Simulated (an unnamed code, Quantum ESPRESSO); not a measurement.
# 1T-PbBrI, 1 layer: simulated STM images, part 3 of 4

What would a tunnelling microscope show on 1T-PbBrI, 1 layer at either bias?

Quantum ESPRESSO 7.5; plane-wave DFT, LDA, GBRV ultrasoft pseudopotentials; geometry and cross-check by the unnamed code with PAW datasets.

So far. Step 2 (Geometry from the unnamed code): The relaxation lowers the energy by 1111 meV an atom. Step 4 (Potential by pp.x): The vacuum slopes by 29 meV/Å, alike on both sides: the field of the images of an uncorrected polar slab, so these levels are no clean work functions.

**5. Non-self-consistent run on a denser mesh, with diagonalization = david**

A first try, with the settings that serve most slabs.

Contents of nscf.try.in:

```
&control
  prefix = 'nscf'
  outdir = './out'
  pseudo_dir = './pseudo'
  calculation = 'nscf'
/
&system
  ibrav = 0
  nat = 3
  ntyp = 3
  ecutwfc = 40
  ecutrho = 200
  occupations = 'smearing'
  smearing = 'gaussian'
  degauss = 0.01
  nbnd = 21
/
&electrons
  conv_thr = 1e-09
  mixing_beta = 0.4
  electron_maxstep = 120
  mixing_mode = 'local-TF'
  diago_full_acc = .true.
/
ATOMIC_SPECIES
  I   126.9045  i_lda_v1.uspp.F.UPF
  Pb  207.2000  pb_lda_v1.uspp.F.UPF
  Br  79.9040  br_lda_v1.4.uspp.F.UPF
CELL_PARAMETERS angstrom
  4.14242100001724 0.00000000000000 0.00000000000000
  -2.07121050000862 3.58744181918507 0.00000000000000
  0.00000000000000 0.00000000000000 18.48786102940000
ATOMIC_POSITIONS crystal
  I   0.666666666667 0.333333333333 0.392973985685
  Pb  -0.000000000000 0.000000000000 0.508774513157
  Br  0.333333333333 0.666666666667 0.609413093558
K_POINTS automatic
  18 18 1 0 0 0
```

Started as:

```bash
> cp -r out/scf.save out/nscf.save
> cp out/scf.xml out/nscf.xml
> OMP_NUM_THREADS=1 mpirun -n 2 pw.x -nk 1 -in nscf.try.in > nscf.try.out
```

Log:

```text
[banner, memory and clock lines left out]
Program PWSCF v.7.5 starts

          URL

     Atomic positions and unit cell read from directory:
     ./out/nscf.save/

     Message from routine setup:
     using ibrav=0 with symmetry is DISCOURAGED, use correct ibrav instead

     bravais-lattice index     =            0
     lattice parameter (alat)  =       7.8280  a.u.
     unit-cell volume          =    1854.0540 (a.u.)^3
     number of atoms/cell      =            3
     number of atomic types    =            3
     number of electrons       =        28.00
     number of Kohn-Sham states=           21
     kinetic-energy cutoff     =      40.0000  Ry
     charge density cutoff     =     200.0000  Ry
     Exchange-correlation=  SLA  PZ   NOGX NOGC
                           (   1   1   0   0   0   0   0)

     celldm(1)=   7.828041  celldm(2)=   0.000000  celldm(3)=   0.000000
     celldm(4)=   0.000000  celldm(5)=   0.000000  celldm(6)=   0.000000

     crystal axes: (cart. coord. in units of alat)
               a(1) = (   1.000000   0.000000   0.000000 )
               a(2) = (  -0.500000   0.866025   0.000000 )
               a(3) = (   0.000000   0.000000   4.463057 )

     reciprocal axes: (cart. coord. in units 2 pi/alat)
               b(1) = (  1.000000  0.577350 -0.000000 )
               b(2) = (  0.000000  1.154701  0.000000 )
               b(3) = (  0.000000 -0.000000  0.224062 )

     PseudoPot. # 1 for I  read from file:
     ./pseudo/i_lda_v1.uspp.F.UPF
     Pseudo is Ultrasoft + core correction, Zval =  7.0
     Generated by new atomic code, or converted to UPF format
     Using radial grid of  893 points,  6 beta functions with:
                l(1) =   0
                l(2) =   0
                l(3) =   1
                l(4) =   1
                l(5) =   2
                l(6) =   2
     Q(r) pseudized with  8 coefficients,  rinner =    1.500   1.500   1.500
                                                       1.500   1.500

     PseudoPot. # 2 for Pb read from file:
     ./pseudo/pb_lda_v1.uspp.F.UPF
     Pseudo is Ultrasoft + core correction, Zval = 14.0
     Generated by new atomic code, or converted to UPF format
     Using radial grid of  899 points,  6 beta functions with:
                l(1) =   0
                l(2) =   0
                l(3) =   1
                l(4) =   1
                l(5) =   2
                l(6) =   2
     Q(r) pseudized with  6 coefficients,  rinner =    1.000   1.000   1.000
                                                       1.000   1.000

     PseudoPot. # 3 for Br read from file:
     ./pseudo/br_lda_v1.4.uspp.F.UPF
     Pseudo is Ultrasoft + core correction, Zval =  7.0
     Generated by new atomic code, or converted to UPF format
     Using radial grid of  879 points,  6 beta functions with:
                l(1) =   0
                l(2) =   0
                l(3) =   1
                l(4) =   1
[...]
k(    2) = (   0.0000000   0.0641500   0.0000000), wk =   0.0370370
        k(    3) = (   0.0000000   0.1283001   0.0000000), wk =   0.0370370
        k(    4) = (   0.0000000   0.1924501   0.0000000), wk =   0.0370370
        k(    5) = (   0.0000000   0.2566001   0.0000000), wk =   0.0370370
        k(    6) = (   0.0000000   0.3207501   0.0000000), wk =   0.0370370
        k(    7) = (   0.0000000   0.3849002   0.0000000), wk =   0.0370370
        k(    8) = (   0.0000000   0.4490502   0.0000000), wk =   0.0370370
        k(    9) = (   0.0000000   0.5132002   0.0000000), wk =   0.0370370
        k(   10) = (   0.0000000  -0.5773503   0.0000000), wk =   0.0185185
        k(   11) = (   0.0555556   0.0962250   0.0000000), wk =   0.0370370
        k(   12) = (   0.0555556   0.1603751   0.0000000), wk =   0.0740741
        k(   13) = (   0.0555556   0.2245251   0.0000000), wk =   0.0740741
        k(   14) = (   0.0555556   0.2886751   0.0000000), wk =   0.0740741
        k(   15) = (   0.0555556   0.3528252   0.0000000), wk =   0.0740741
        k(   16) = (   0.0555556   0.4169752   0.0000000), wk =   0.0740741
        k(   17) = (   0.0555556   0.4811252   0.0000000), wk =   0.0740741
        k(   18) = (   0.0555556   0.5452753   0.0000000), wk =   0.0740741
        k(   19) = (   0.1111111   0.1924501   0.0000000), wk =   0.0370370
        k(   20) = (   0.1111111   0.2566001   0.0000000), wk =   0.0740741
        k(   21) = (   0.1111111   0.3207501   0.0000000), wk =   0.0740741
        k(   22) = (   0.1111111   0.3849002   0.0000000), wk =   0.0740741
        k(   23) = (   0.1111111   0.4490502   0.0000000), wk =   0.0740741
        k(   24) = (   0.1111111   0.5132002   0.0000000), wk =   0.0740741
        k(   25) = (   0.1111111   0.5773503   0.0000000), wk =   0.0370370
        k(   26) = (   0.1666667   0.2886751   0.0000000), wk =   0.0370370
        k(   27) = (   0.1666667   0.3528252   0.0000000), wk =   0.0740741
        k(   28) = (   0.1666667   0.4169752   0.0000000), wk =   0.0740741
        k(   29) = (   0.1666667   0.4811252   0.0000000), wk =   0.0740741
        k(   30) = (   0.1666667   0.5452753   0.0000000), wk =   0.0740741
        k(   31) = (   0.2222222   0.3849002   0.0000000), wk =   0.0370370
        k(   32) = (   0.2222222   0.4490502   0.0000000), wk =   0.0740741
        k(   33) = (   0.2222222   0.5132002   0.0000000), wk =   0.0740741
        k(   34) = (   0.2222222   0.5773503   0.0000000), wk =   0.0370370
        k(   35) = (   0.2777778   0.4811252   0.0000000), wk =   0.0370370
        k(   36) = (   0.2777778   0.5452753   0.0000000), wk =   0.0740741
        k(   37) = (   0.3333333   0.5773503   0.0000000), wk =   0.0123457

     Dense  grid:    88807 G-vectors     FFT dimensions: (  36,  36, 160)

     Smooth grid:    63369 G-vectors     FFT dimensions: (  32,  32, 144)

     Check: negative core charge=   -0.000004

     The potential is recalculated from file :
     ./out/nscf.save/charge-density

     negative rho (up, down):  1.961E-02 0.000E+00
     Starting wfcs are   17 randomized atomic wfcs +    4 random wfcs

     Band Structure Calculation
     Davidson diagonalization with overlap
     c_bands:  4 eigenvalues not converged
     c_bands:  4 eigenvalues not converged

 %%%%%%%%%%%%%%%%%%%%%%%%%%%%%%%%%%%%%%%%%%%%%%%%%%%%%%%%%%%%%%%%%%%%%%%%%%%%%%
     Error in routine c_bands (1):
     too many bands are not converged
 %%%%%%%%%%%%%%%%%%%%%%%%%%%%%%%%%%%%%%%%%%%%%%%%%%%%%%%%%%%%%%%%%%%%%%%%%%%%%%

     stopping ...
[the rest left out]
```

This try failed: “c_bands (1): too many bands are not converged”.

The message: “c_bands (1): too many bands are not converged”. The eigensolver gave up on the fixed potential; another solver (cg) or fewer empty bands usually gets past it.

**6. Non-self-consistent run on a denser mesh**

The cure tried: the slower conjugate-gradient solver, band by band.

An energy window needs more k-points and empty bands than the ground state, and tightly converged tails in the vacuum.

nscf.in, as its differences from the input of step 5:

```diff
@@ -23,2 +23,3 @@
   diago_full_acc = .true.
+  diagonalization = 'cg'
 /
```

Started as:

```bash
> cp -r out/scf.save out/nscf.save
> cp out/scf.xml out/nscf.xml
> OMP_NUM_THREADS=1 mpirun -n 2 pw.x -nk 1 -in nscf.in > nscf.out
```

Log:

```text
[banner, memory and clock lines left out]
Program PWSCF v.7.5 starts
[citation notice left out]

[...]
Message from routine setup:
[...]
bravais-lattice index     =            0
     lattice parameter (alat)  =       7.8280  a.u.
     unit-cell volume          =    1854.0540 (a.u.)^3
     number of atoms/cell      =            3
     number of atomic types    =            3
     number of electrons       =        28.00
     number of Kohn-Sham states=           21
     kinetic-energy cutoff     =      40.0000  Ry
     charge density cutoff     =     200.0000  Ry
     Exchange-correlation=  SLA  PZ   NOGX NOGC
                           (   1   1   0   0   0   0   0)

[...]
PseudoPot. # 1 for I  read from file:
     ./pseudo/i_lda_v1.uspp.F.UPF
     Pseudo is Ultrasoft + core correction, Zval =  7.0
     Generated by new atomic code, or converted to UPF format
     Using radial grid of  893 points,  6 beta functions with:
                l(1) =   0
                l(2) =   0
                l(3) =   1
                l(4) =   1
                l(5) =   2
                l(6) =   2
     Q(r) pseudized with  8 coefficients,  rinner =    1.500   1.500   1.500
                                                       1.500   1.500

     PseudoPot. # 2 for Pb read from file:
     ./pseudo/pb_lda_v1.uspp.F.UPF
     Pseudo is Ultrasoft + core correction, Zval = 14.0
     Generated by new atomic code, or converted to UPF format
     Using radial grid of  899 points,  6 beta functions with:
                l(1) =   0
                l(2) =   0
                l(3) =   1
                l(4) =   1
                l(5) =   2
                l(6) =   2
     Q(r) pseudized with  6 coefficients,  rinner =    1.000   1.000   1.000
                                                       1.000   1.000

     PseudoPot. # 3 for Br read from file:
     ./pseudo/br_lda_v1.4.uspp.F.UPF
     Pseudo is Ultrasoft + core correction, Zval =  7.0
     Generated by new atomic code, or converted to UPF format
     Using radial grid of  879 points,  6 beta functions with:
                l(1) =   0
                l(2) =   0
                l(3) =   1
                l(4) =   1
                l(5) =   2
                l(6) =   2
     Q(r) pseudized with  8 coefficients,  rinner =    1.100   1.100   1.100
                                                       1.100   1.100

     atomic species   valence    mass     pseudopotential
     I                 7.00   126.90450     I ( 1.00)
     Pb               14.00   207.20000     Pb( 1.00)
     Br                7.00    79.90400     Br( 1.00)

      6 Sym. Ops. (no inversion) found

[...]
number of k points=    37  Gaussian smearing, width (Ry)=  0.0100
[...]
Dense  grid:    88807 G-vectors     FFT dimensions: (  36,  36, 160)

     Smooth grid:    63369 G-vectors     FFT dimensions: (  32,  32, 144)

     Check: negative core charge=   -0.000004

     The potential is recalculated from file :
     ./out/nscf.save/charge-density

     negative rho (up, down):  1.961E-02 0.000E+00
     Starting wfcs are   17 randomized atomic wfcs +    4 random wfcs

     Band Structure Calculation
     CG style diagonalization
     c_bands:  1 eigenvalues not converged
     c_bands:  1 eigenvalues not converged
     c_bands:  1 eigenvalues not converged
     c_bands:  1 eigenvalues not converged
     c_bands:  1 eigenvalues not converged
     c_bands:  1 eigenvalues not converged
     c_bands:  1 eigenvalues not converged
     c_bands:  2 eigenvalues not converged
     c_bands:  2 eigenvalues not converged
     c_bands:  1 eigenvalues not converged
     c_bands:  1 eigenvalues not converged

     ethr =  3.57E-12,  avg # of iterations = 54.0

     End of band structure calculation

          k = 0.0000 0.0000 0.0000 (  7901 PWs)   bands (ev):

   -18.3407 -18.3407 -18.2890 -18.2744 -18.2744 -16.4543 -14.3595  -9.7710
    -4.3585  -3.5598  -3.5598  -2.8060  -2.4604  -2.4604   0.5099   1.7987
     1.7987   3.4135   3.7691   4.3502   4.5877

          k = 0.0000 0.0642 0.0000 (  7893 PWs)   bands (ev):

   -18.3422 -18.3391 -18.2880 -18.2768 -18.2746 -16.4423 -14.3423  -9.7675
    -4.3477  -3.6932  -3.5810  -2.8504  -2.4858  -2.4852   0.6351   1.6583
     1.8118   3.4826   3.7951   4.4320   4.6534

[...]
the Fermi energy is    -1.0974 ev
     (compare with:    -1.3049 eV, computed in scf)

[...]
```

Read from the output:

```
Fermi energy : -1.097 eV
```

**7. Image for the window -1 to 0 eV**

plot_num = 10 sums |ψ|² between emin and emax. In the Tersoff-Hamann picture the current is taken as proportional to this sum, best at low bias; filled states show at negative sample bias.

Contents of ildos0.in:

```
&inputpp
  prefix = 'nscf'
  outdir = './out'
  filplot = 'ildos0.dat'
  plot_num = 10
  emin = -2.0974
  emax = -1.0974
/
```

Started as:

```bash
> OMP_NUM_THREADS=1 mpirun -n 2 pp.x -in ildos0.in > ildos0.out
```

Log:

```text
[banner, memory and clock lines left out]
Program POST-PROC v.7.5 starts

          URL

     ./out/nscf.save/

     IMPORTANT: XC functional enforced from input :
     Exchange-correlation= PZ
                           (   1   1   0   0   0   0   0)
     Any further DFT definition will be discarded
     Please, verify this is what you really want

     Check: negative core charge=   -0.000004

     negative rho (up, down):  1.961E-02 0.000E+00

     Calling punch_plot, plot_num =  10
     Writing data to file  ildos0.dat
     Message from routine chdens:
     namelist plot not found or invalid, exiting
```

Window -1 to 0 eV. The planar mean of the window's density stays at 0 e/Å³ for height over the top atom from 1.5 to 4.9 Å.

The density is 0 e/Å³ all over the map of a1 and a2.

The density is 0 e/Å³ all over the map of a1 and a2.

**8. States from 0 to 1 eV**

Contents of ildos1.in:

```
&inputpp
  prefix = 'nscf'
  outdir = './out'
  filplot = 'ildos1.dat'
  plot_num = 10
  emin = -1.0974
  emax = -0.0974
/
```

Started as:

```bash
> OMP_NUM_THREADS=1 mpirun -n 2 pp.x -in ildos1.in > ildos1.out
```

Window 0 to 1 eV. The planar mean of the window's density stays at 0 e/Å³ for height over the top atom from 1.5 to 4.9 Å.

The density is 0 e/Å³ all over the map of a1 and a2.

The density is 0 e/Å³ all over the map of a1 and a2.

**9. Image for the window -0.3 to 0 eV**

Contents of ildos2.in:

```
&inputpp
  prefix = 'nscf'
  outdir = './out'
  filplot = 'ildos2.dat'
  plot_num = 10
  emin = -1.3974
  emax = -1.0974
/
```

Started as:

```bash
> OMP_NUM_THREADS=1 mpirun -n 2 pp.x -in ildos2.in > ildos2.out
```

Window -0.3 to 0 eV. The planar mean of the window's density stays at 0 e/Å³ for height over the top atom from 1.5 to 4.9 Å.

The density is 0 e/Å³ all over the map of a1 and a2.

**10. States from 0 to 2.2 eV**

Contents of ildos3.in:

```
&inputpp
  prefix = 'nscf'
  outdir = './out'
  filplot = 'ildos3.dat'
  plot_num = 10
  emin = -1.0974
  emax = 1.1026
/
```

Started as:

```bash
> OMP_NUM_THREADS=1 mpirun -n 2 pp.x -in ildos3.in > ildos3.out
```

Read from the output:

```
corrugation, 0 to 2.2 eV, current set at 2.5 Å                                   : 0.7584 Å
corrugation, 0 to 2.2 eV, current set at 3.5 Å                                   : 0.4976 Å
decay constant κ of the states from 0 to 2.2 eV (the density falls as exp(−2κz)) : 1.062 Å⁻¹
```

Window 0 to 2.2 eV. Planar mean of the window's density against height over the top atom:

```tsv
height over the top atom (Å)	planar mean of the window's density (e/Å³)
1.50	0.00514
1.70	0.00357
1.90	0.00243
2.10	0.00163
2.30	0.00109
2.50	7.2e-4
2.70	4.7e-4
2.90	3.1e-4
3.10	2.0e-4
3.30	1.3e-4
3.50	8.5e-5
3.70	5.6e-5
3.90	3.7e-5
4.10	2.5e-5
4.30	1.6e-5
4.50	1.1e-5
4.70	6.9e-6
4.90	4.5e-6
```

Tip height over the top atom over a1 and a2. Window 0 to 2.2 eV about the Fermi level; constant current, set by the mean density at 2.5 Å.

Ten even steps from '0' (2.07 Å) to '9' (2.82 Å), each cell a mean:
```
112223344556666677776666555443322211
222334455666777777777766655443322211
223345566777888888888776655443322222
334456677888899998888777655443222222
345566778889999999888776655433222223
455677888999999999988776654433222233
556778889999999999888766544332222334
566788899999999998887765543322223344
567788999999999988877654432222223345
667788999999999887766544322111223445
667788899999888877655433211111223445
667778888888877765543321100011223455
666777777777766654432211000001223445
566677777766655443321100000001223445
555666666655544332210000000011223344
455555555544433221110000000011223344
444444444433322211110000001111222333
333333333322222211111111111122222233
222222222222222222222222222222222222
222222222222333333333333333332222222
111122222333444444554444443333222221
111222233444555555665555544433222211
```
Columns: a1 from 0 to 0.972; rows upwards: a2 from 0 to 0.972.

[end of part 3 of 4]

[Logs are printed without paths, hosts, clocks, repeated set-up lines and the standing remarks that a program may print on its own settings, such as how far it seeks lower states.]

[Hosts, paths, dates, database ids (printed as entryN), source tags and the programs' standing remarks are cut or masked in the printed files.]

[Maps of the electrostatic potential energy from the unnamed code leave out the sawtooth potential of an applied field or a dipole correction, so their vacuum need not be flat; planar profiles and work functions include it.]
